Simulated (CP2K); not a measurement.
**Core excitations of thieno[3,2-b]thiophene**

Aim: the absorption lines of gas-phase thieno[3,2-b]thiophene (S L₂,₃ edge), atom by atom, and how they depend on functional, basis and the core-level correction.

Program: CP2K 2026.2. Level of theory: linear-response TDDFT with core-valence separation, all-electron GAPW. Results are calculated unless marked as measured.

Most raw output is cut from this account.

## Step 1: The starting structure

Bond lengths: C1–C2 1.376 Å, C2–S3 1.714 Å, S3–C4 1.745 Å, C4–C5 1.428 Å, C5–C6 1.376 Å, C6–S7 1.714 Å, C1–C8 1.428 Å, C4–C8 1.369 Å, S7–C8 1.745 Å, C1–H9 1.082 Å, C2–H10 1.082 Å, C5–H11 1.082 Å, C6–H12 1.082 Å. Angles: C1–C2–S3 114.0°, C1–C2–H10 127.1°, S3–C2–H10 118.9°, C2–C1–C8 110.7°, C2–C1–H9 124.4°, C8–C1–H9 124.9°, C2–S3–C4 90.2°, S3–C4–C5 135.0°, S3–C4–C8 112.0°, C5–C4–C8 113.0°, C4–C5–C6 110.7°, C4–C5–H11 124.9°, C6–C5–H11 124.4°, C5–C6–S7 114.0°.

## Step 2: Relaxing the start structure

The start structure is a rough guess, built from the bonding pattern.

Contents of run.inp:

```
&GLOBAL
  PROJECT mol
  RUN_TYPE GEO_OPT
  PRINT_LEVEL LOW
  PREFERRED_DIAG_LIBRARY SCALAPACK
&END GLOBAL
&MOTION
  &GEO_OPT
    OPTIMIZER BFGS
    MAX_ITER 60
    MAX_FORCE 6.0E-4
    MAX_DR 6.0E-3
    RMS_DR 3.0E-3
  &END GEO_OPT
&END MOTION
&FORCE_EVAL
  &DFT
    BASIS_SET_FILE_NAME BASIS_MOLOPT_UZH
    POTENTIAL_FILE_NAME POTENTIAL_UZH
    CHARGE 0
    &MGRID
      CUTOFF 320
      REL_CUTOFF 40
    &END MGRID
    &SCF
      EPS_SCF 1.0E-6
      MAX_SCF 60
    &END SCF
    &XC
      &XC_FUNCTIONAL PBE
      &END XC_FUNCTIONAL
    &END XC
  &END DFT
  &SUBSYS
    &CELL
      ABC 14 14 14
      PERIODIC XYZ
    &END CELL
    &TOPOLOGY
      &CENTER_COORDINATES
      &END CENTER_COORDINATES
    &END TOPOLOGY
    &COORD
      C     1.584000   -0.138600    0.862400
      C     2.255900    0.025000   -0.327200
      S     1.231000    0.229100   -1.685700
      C    -0.171700    0.095400   -0.655600
      C    -1.584000    0.138600   -0.862400
      C    -2.255900   -0.025000    0.327200
      S    -1.231000   -0.229100    1.685700
      C     0.171700   -0.095400    0.655600
      H     2.065100   -0.280400    1.821500
      H     3.327500    0.035800   -0.474700
      H    -2.065100    0.280400   -1.821500
      H    -3.327500   -0.035800    0.474700
    &END COORD
    &KIND C
      BASIS_SET TZV2P-MOLOPT-PBE-GTH-q4
      POTENTIAL GTH-PBE-q4
    &END KIND
    &KIND S
      BASIS_SET TZV2P-MOLOPT-PBE-GTH-q6
      POTENTIAL GTH-PBE-q6
    &END KIND
    &KIND H
      BASIS_SET TZV2P-MOLOPT-PBE-GTH-q1
      POTENTIAL GTH-PBE-q1
    &END KIND
  &END SUBSYS
&END FORCE_EVAL
```

Launch:

```console
$ OMP_NUM_THREADS=2 cp2k.psmp -i run.inp -o run.out
```

Elapsed: 1.8 min, on 2 threads of Arm Neoverse V2, shared host; peak memory 1.5 GiB; 3.1 min of CPU time.

The optimisation converged. Bond lengths (Å): C1–C2 1.376, C1–C8 1.423, C2–S3 1.734, S3–C4 1.731, C4–C5 1.423, C4–C8 1.405, C5–C6 1.376, C6–S7 1.734, S7–C8 1.731, C–H 1.086.

## Step 3: S L₂,₃ edge, PBEh(45%), aug-cc-pVDZ

One atom of each bonding pattern is excited: S3 (bonded to 2 C), counted 2 times.

Contents of run.inp:

```
&GLOBAL
  PROJECT mol
  RUN_TYPE ENERGY
  PRINT_LEVEL LOW
  PREFERRED_DIAG_LIBRARY SCALAPACK
&END GLOBAL
&FORCE_EVAL
  &DFT
    BASIS_SET_FILE_NAME EMSL_BASIS_SETS
    POTENTIAL_FILE_NAME POTENTIAL
    AUTO_BASIS RI_XAS MEDIUM
    CHARGE 0
    &MGRID
      CUTOFF 300
      REL_CUTOFF 50
      NGRIDS 5
    &END MGRID
    &QS
      METHOD GAPW
    &END QS
    &POISSON
      PERIODIC NONE
      PSOLVER WAVELET
    &END POISSON
    &SCF
      SCF_GUESS ATOMIC
      EPS_SCF 1.0E-07
      MAX_SCF 60
    &END SCF
    &RELATIVISTIC
      METHOD ZORA
      ZORA_TYPE MP
      TRANSFORMATION ATOM
    &END RELATIVISTIC
    &XC
      &XC_FUNCTIONAL
        &HYB_GGA_XC_PBEH
          _BETA 0.45
        &END HYB_GGA_XC_PBEH
      &END XC_FUNCTIONAL
      &HF
        FRACTION 0.45
        &MEMORY
          MAX_MEMORY 3600
        &END MEMORY
      &END HF
    &END XC
    &XAS_TDP
      &DONOR_STATES
        DEFINE_EXCITED BY_INDEX
        ATOM_LIST 3
        STATE_TYPES 2p
        N_SEARCH 16
        LOCALIZE
      &END DONOR_STATES
      TAMM_DANCOFF T
      N_EXCITED 16
      EXCITATIONS RCS_SINGLET
      EXCITATIONS RCS_TRIPLET
      SOC
      GRID S 150 200
      &KERNEL
        RI_REGION 3
        &XC_FUNCTIONAL
          &HYB_GGA_XC_PBEH
            _BETA 0.45
          &END HYB_GGA_XC_PBEH
        &END XC_FUNCTIONAL
        &EXACT_EXCHANGE
          FRACTION 0.45
        &END EXACT_EXCHANGE
      &END KERNEL
    &END XAS_TDP
    &LOCALIZE
    &END LOCALIZE
  &END DFT
  &SUBSYS
    &CELL
      ABC 15 15 15
      PERIODIC NONE
    &END CELL
    &TOPOLOGY
      &CENTER_COORDINATES
      &END CENTER_COORDINATES
    &END TOPOLOGY
    &COORD
      C     1.594872   -0.140956    0.872635
      C     2.267949    0.021757   -0.316043
      S     1.214134    0.227397   -1.677156
      C    -0.187056    0.097511   -0.669914
      C    -1.594872    0.140956   -0.872635
      C    -2.267949   -0.021757    0.316043
      S    -1.214134   -0.227397    1.677156
      C     0.187056   -0.097511    0.669914
      H     2.090591   -0.282143    1.829935
      H     3.342763    0.034562   -0.472049
      H    -2.090591    0.282143   -1.829935
      H    -3.342763   -0.034562    0.472049
    &END COORD
    &KIND C
      BASIS_SET aug-cc-pVDZ
      POTENTIAL ALL
    &END KIND
    &KIND S
      BASIS_SET aug-cc-pVDZ
      POTENTIAL ALL
    &END KIND
    &KIND H
      BASIS_SET aug-cc-pVDZ
      POTENTIAL ALL
    &END KIND
  &END SUBSYS
&END FORCE_EVAL
```

Elapsed: 1.8 min, on 2 threads; peak memory 3.1 GiB; 3.2 min of CPU time.

228 basis functions. The leading line of an atom is its first one with 35 % of the strongest within 2.5 eV of its lowest line over the strength cut. The first lines with a strength over 0.0003, states within 0.01 eV together:

```
                       atom  energy (eV)  states  strength, one atom
S3 (bonded to 2 C), 2 alike       164.35       2              0.0018
                                  164.48       1              0.0005
                                  164.61       2              0.0003
                                  164.82       1              0.0015
                                  165.45       1              0.0016
                                  165.62       1              0.0010
                                  165.90       1              0.0035
```

Broadened with Gaussians of full width 0.5 eV, alike atoms added (oscillator strength per eV; rows of zeros left out):

```
E (eV)    sum
164.00  0.002
164.25  0.009
164.50  0.012
164.75  0.009
165.00  0.005
165.25  0.006
165.50  0.012
165.75  0.020
166.00  0.035
166.25  0.044
166.50  0.022
166.75  0.009
167.00  0.016
167.25  0.035
167.50  0.034
167.75  0.020
168.00  0.016
168.25  0.009
168.50  0.007
168.75  0.009
169.00  0.009
169.25  0.006
169.50  0.003
169.75  0.002
170.00  0.002
170.25  0.002
```

## Step 4: GW2X correction, S L₂,₃ edge

Changed: GW2X switched on. The orbitals of the earlier run with this functional and basis are copied in, so most of the SCF is skipped.

run.inp: that of step 3 with these lines changed.

```diff
@@ -25,3 +25,3 @@
     &SCF
-      SCF_GUESS ATOMIC
+      SCF_GUESS RESTART
       EPS_SCF 1.0E-07
@@ -72,2 +72,4 @@
       &END KERNEL
+      &GW2X
+      &END GW2X
     &END XAS_TDP
```

Run time: 40 s. Hardware: 2 threads; peak memory 3.4 GiB; 71 s of CPU time.

The closing ENERGY line (-1027.768 Ha) differs from the SCF total energy (-1030.166 Ha); it is printed after the GW2X step and isn't used here.

The lowest line over the strength cut lies at 167.18 eV, against 164.35 eV (PBEh(45%), aug-cc-pVDZ).

Core ionisation energies at this level: S3 171.07/171.16/172.18 eV; the 2p½ level lies 1.07 eV above the 2p3/2 pair.

## Step 5: Another basis, S L₂,₃ edge

Changed: basis from aug-cc-pVDZ to 6-311G**.

run.inp: that of step 3 with these lines changed.

```diff
@@ -100,3 +100,3 @@
     &KIND C
-      BASIS_SET aug-cc-pVDZ
+      BASIS_SET 6-311G**
       POTENTIAL ALL
@@ -104,3 +104,3 @@
     &KIND S
-      BASIS_SET aug-cc-pVDZ
+      BASIS_SET 6-311G**
       POTENTIAL ALL
@@ -108,3 +108,3 @@
     &KIND H
-      BASIS_SET aug-cc-pVDZ
+      BASIS_SET 6-311G**
       POTENTIAL ALL
```

It took 72 s on 2 threads; peak memory 2.2 GiB; 1.9 min of CPU time.

The lowest line over the strength cut lies at 163.55 eV, against 164.35 eV (PBEh(45%), aug-cc-pVDZ).

```
                       atom  energy (eV)  states  strength, one atom
S3 (bonded to 2 C), 2 alike       163.55       1              0.0028
                                  163.72       1              0.0011
                                  163.96       2              0.0004
                                  164.10       1              0.0015
```

## Step 6: The S L₂,₃ edge level by level

```
           level  exact exchange (%)  S3 (eV)
       PBEh(45%)                  45    164.5
PBEh(45%) + GW2X                  45    167.3
```

First maxima of the broadened partial spectra.

## Step 7: Results

* S L₂,₃ edge, leading lines, PBEh(45%) + GW2X: S3 169.05 eV

**Reading.** Lines are vertical, at one geometry, with no vibrational structure. GW2X ionisation energies and lines can be off by 1 to 2 eV either way, and a good line position may hide errors that cancel. Rydberg lines, and the discretised continuum above threshold, depend on the basis and the box.

[Logs are printed without paths, hosts, clocks, repeated set-up lines and the standing remarks that a program may print on its own settings, such as how far it seeks lower states.]

[Hosts, paths, dates, database ids (printed as entryN), source tags and the programs' standing remarks are cut or masked in the printed files.]
